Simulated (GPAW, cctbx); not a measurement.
# Bonding in (CdSe)1(CdTe)1 as X-rays see it

Aim: compute the bonding part of the density of (CdSe)1(CdTe)1, find which reflections carry it, and see how it biases an ordinary refinement.

The cell is a (CdSe)1(CdTe)1 superlattice along [001] of the zinc-blende type, started at the mean lattice constant and relaxed freely, with no substrate. All numbers below are calculated.

## Step 1: Find the equilibrium geometry

The density hangs on the geometry, so cell and atoms are relaxed first, with the symmetry held. The cutoff is set higher than for the density because stress converges slowly with plane waves.

Settings: GPAW 26.7.0, PBE, 570 eV, 5×5×4 k-points (along the axes of the calculation cell), Fermi–Dirac width 0.1 eV, BFGS to 0.03 eV/Å.

```text
cell
1.0
     4.539625535    0.000000000    0.000000000
     0.000000000    4.539625535    0.000000000
     0.000000000    0.000000000    6.420000000
Cd Se Te
2 1 1
Direct
0.500000000 0.000000000 0.750000000
0.000000000 0.500000000 0.250000000
0.000000000 0.000000000 0.000000000
0.500000000 0.500000000 0.500000000
```

```console
$ OMP_NUM_THREADS=1 mpirun -n 4 gpaw python run.py > gpaw.log
```

```text
BFGS:    0      -10.633788        0.690550
BFGS:    1      -10.646872        0.625718
BFGS:    2      -10.708237        0.060386
BFGS:    3      -10.708327        0.055225
BFGS:    4      -10.708642        0.029013
cell  4.5278 4.5278 6.3902  90.00 90.00 90.00
volume 131.004 A^3, largest force 0.016 eV/A, largest stress 0.14 GPa
```

After 4 steps the volume has changed by -1.0 % and the energy by -0.075 eV; the largest stress left is 0.14 GPa. It took 44 s on 4 cores of Arm Neoverse V1 (shared host), peak memory 1.1 GiB.

Relaxed structure: P-4m2 (no. 115), a = 4.5278 Å, b = 4.5278 Å, c = 6.3902 Å, α = 90.00°, β = 90.00°, γ = 90.00°.

| atom | mult. | x | y | z |
| --- | --- | --- | --- | --- |
| Te1 | 1 | 1/2 | 1/2 | 1/2 |
| Cd1 | 2 | 1/2 | 0 | 0.7670 |
| Se1 | 1 | 0 | 0 | 0 |

## Step 2: Density and charge transfer

X-rays see the whole electron density, so the PAW density is rebuilt with its core regions. Subtracting spherical free atoms from the same code cancels the cores and leaves the deformation density Δρ, the part due to bonding.

Settings: PBE, 450 eV, 6×6×4 k-points (along the axes of the calculation cell), Fermi–Dirac width 0.1 eV; primitive cell of 4 atoms.

```console
$ OMP_NUM_THREADS=1 mpirun -n 4 gpaw python run.py > gpaw.log
```

```text
|iter:   1|       0s |  -11.246760 | -0.60 |       |
|iter:   2|       1s |  -11.114422 | -2.37 | -1.20 |
|iter:   3|       2s |  -10.643098 | -1.41 | -1.24 |
...
|iter:   7|       6s |  -10.641080c| -6.11 | -3.38 |
|iter:   8|       7s |  -10.641084c| -6.86 | -3.70 |
|iter:   9|       7s |  -10.641084c| -7.59c| -4.72c|
```

```text
grid (48, 48, 64)  electrons 182.000  moved by bonding 0.843 e
deformation density beyond 0.5 A of the nuclei: max 0.102, min -0.070 e/A^3
atom        x       y       z   Voronoi charge  moment
Te1    0.5000  0.5000  0.5000     -0.231       0.00
Cd2    0.5000  0.0000  0.7670      0.275       0.00
Cd3    0.0000  0.5000  0.2330      0.275       0.00
Se4    0.0000  0.0000  0.0000     -0.318       0.00
mean inner potential of superposed free atoms 13.179 V
total magnetic moment 0.000 muB
```

Deformation density in a plane through the shortest contact of the Cd atom at the origin, in 0.01 e/Å³ (clipped at ±99); x from -1.6 to 4.3 Å, y from 2.4 down to -2.4 Å:

```text
  0   .   .  -2   0   0   0   0   0   0   0   0   0   0   0   0
  1  -1   0   2   2   1   0   0   0   0   0   0   0   0   0   0
  3   4   8   7   4   1  -1   0   0   0   0   0   1   0   0   0
  2   4   6   4   0  -2  -2  -1   0   0   0   1   2   1   0   0
  0   1  -1  -6  -6  -6  -3   0   2   1  -1   0   2   2   1   0
 -1  -2  -5   3   .   1  -6   1   6   3  -2   .  -1   0   0   0
 -1  -3  -4   .   .   .  -6   2   8   5   .   .   .  -2   0   0
 -1  -2  -5   0   .   1  -6   1   6   5  -1   .  -1   1   1   0
 -1  -1  -3  -6  -5  -5  -3   0   3   3   2   5   7   6   2   0
  0   0  -1  -2  -2  -2  -2   0   1   2   3   6   7   4   0  -2
  0   0   0   0  -1  -1  -1   0   0   0   1   2   0  -5  -6  -5
  0   0   0   0   0  -1  -1   0   0   0  -1  -2  -6   6   4  -4
  0   0   0   0   0   0   0   0   0  -1  -2  -3  -1   .   .   8
```

Atoms in or within 0.15 Å of the plane: Cd (0.0, 0.0), Se (2.7, 0.0) Å. Dots mark points within about 0.45 Å of a nucleus; large values next to them are atomic features.

Se gains most (-0.32 e) and Cd loses most (+0.28 e), as electronegativity suggests. Such charges fall far short of formal ones, since overlapping free atoms already put density on their neighbours. Along the shortest contact from the Cd atom at the map's origin, Cd–Se at 2.71 Å, Δρ is +0.06 e/Å³ at the midpoint; the highest value on the line, +0.11, lies at the edge of the range, 0.5 Å from Cd, and is an atomic rather than a bond feature: a modest build-up. At the midpoints of other shortest contacts it is +0.06 (Te–Cd, 2.83 Å) e/Å³. Point values carry grid noise of about 0.01 e/Å³. The run needed 9 iterations, 12 s.

## Step 3: Structure factors

The Fourier components of Δρ, added to those of the free atoms, give the static X-ray structure factors; the Mott–Bethe relation turns them into the Fourier components V of the potential that fast electrons feel.

```text
static structure factors of the conventional cell: F in electrons, V (Mott-Bethe) in volts
   h  k  l      d  |F| table  |F| free   |F| DFT   change   |V| free  |V| DFT  change %
   0  0  1  6.3902     7.386     7.400     7.432    0.031     0.565    0.520     -7.9
   1  0  0  4.5278    16.500    16.526    16.467   -0.060     1.057    1.100      4.1
   1  0  1  3.6944   113.886   113.937   114.027    0.090     6.956    6.906     -0.7
   1  1  0  3.2016     9.786     9.733     9.396   -0.337     0.096    0.217    126.2
   0  0  2  3.1951     7.907     7.853     7.541   -0.312     0.008    0.103        -
   1  1  1  2.8625    23.774    23.778    23.696   -0.082     1.269    1.292      1.9
   1  0  2  2.6106    22.319    22.313    22.226   -0.087     1.148    1.168      1.8
   2  0  0  2.2639   141.862   141.789   141.664   -0.125     7.211    7.233      0.3
   1  1  2  2.2616   140.110   140.040   139.917   -0.123     7.121    7.143      0.3
   2  0  1  2.1339     6.154     6.184     6.182   -0.003     0.257    0.257      0.2
   0  0  3  2.1301    37.162    37.144    37.124   -0.020     1.748    1.751      0.2
   2  1  0  2.0249    13.759    13.782    13.768   -0.014     0.605    0.607      0.3
   2  1  1  1.9303    94.537    94.453    94.304   -0.150     4.437    4.456      0.4
   1  0  3  1.9274    92.126    92.048    91.895   -0.153     4.324    4.344      0.5
```

The largest X-ray change is -0.34 e on 110, 3.5 % of |F|. For electrons V goes as (Z − F)/g², so a change of F counts against Z − F, which is small at low angle and wherever the atoms' terms cancel: |V| of 001 moves by -7.9 % (0.56 to 0.52 V) against +0.4 % in |F|. The last three rows still change by up to 0.15 e; the table stops while the angles are still low. The tabulated Hartree–Fock atoms differ from the free DFT atoms by up to 0.08 e, so the choice of reference atom matters too.

## Step 4: Convergence

Cheaper settings are set against the first, tightest run to find what the result needs. Some rows differ from it in more than one setting, so each label gives them all, and single effects show between rows that share the rest.

| run | ΔF 110 (e) | ΔF 002 (e) | ΔF 200 (e) | q(Se) (e) | moved (e) | time |
| --- | --- | --- | --- | --- | --- | --- |
| 450 eV 6×6×4 | -0.337 | -0.312 | -0.125 | -0.318 | 0.843 | 12 s |
| 250 eV 5×5×4 | -0.346 | -0.320 | -0.137 | -0.317 | 0.889 | 6.2 s |
| 350 eV 5×5×4 | -0.341 | -0.316 | -0.132 | -0.322 | 0.852 | 7 s |

Within 0.01 e of the base on all three: 350 eV 5×5×4. The largest error, 0.012 e, comes with 250 eV 5×5×4. Times are from shared hosts.

## Step 5: Refining ordinary atoms against data with bonding

Routine crystallography fits spherical atoms. To see the bias, intensities are simulated from tabulated atoms plus the DFT change ΔF, so that bonding alone can misfit (8546 reflections of the full sphere, merged to the counts below, to 0.4 Å, 1 % proportional noise plus counting noise, assumed isotropic U as listed, Δρ smeared by the mean U) and refined with cctbx over different ranges.

```csv
range,data,R1,GooF,U Te1 (true 0.0025),U Cd1 (true 0.0026),U Se1 (true 0.0029),largest shift (Å),"Δρ max, min (e/Å³)"
all data,1217,0.0041,0.93,0.0025,0.0026,0.0029,0.0001,"0.36, -0.47"
"low resolution, d > 0.84",152,0.0034,0.95,0.0025,0.0026,0.0029,0.0000,"0.10, -0.13"
"high order, d < 0.75",1013,0.0044,0.94,0.0025,0.0026,0.0029,0.0001,"0.32, -0.38"
"occupancies free, d > 0.7",253,0.0035,0.97,0.0026,0.0026,0.0029,0.0001,"0.13, -0.16"
```

With all data GooF is 0.93, so at this noise the bonding hardly shows; the top residual peak lies 1.27 Å from Cd and 1.45 Å from Se, between them. No U is off by more than 3 s.u. at low resolution. With Te1 held at 1 and the scale free, the other occupancies refine to Cd1 1.000(0.001) and Se1 0.999(0.001), within three s.u. of full.

## Step 6: Answer

Bonding moves 0.84 e in the primitive cell of (CdSe)1(CdTe)1 and changes the structure factors of the conventional cell in the table above by at most 0.34 e (110, 3.5 %), and among reflections above 2 % of the strongest by up to 4.0 % (002). The shortest bond, Cd–Se, has Δρ = +0.06 e/Å³ at its midpoint. Within 0.01 e of the base on all three: 350 eV 5×5×4. The largest error, 0.012 e, comes with 250 eV 5×5×4. With all data GooF is 0.93, so at this noise the bonding hardly shows. Limits: static density, frozen cores, no spin–orbit coupling.

[Outputs are excerpts: Python notices, other lines and further rows are left out; steps that failed or that the build refused (PBEsol, TPSS) are not shown.]

[Logs are printed without paths, hosts, clocks, repeated set-up lines and the standing remarks that a program may print on its own settings, such as how far it seeks lower states.]
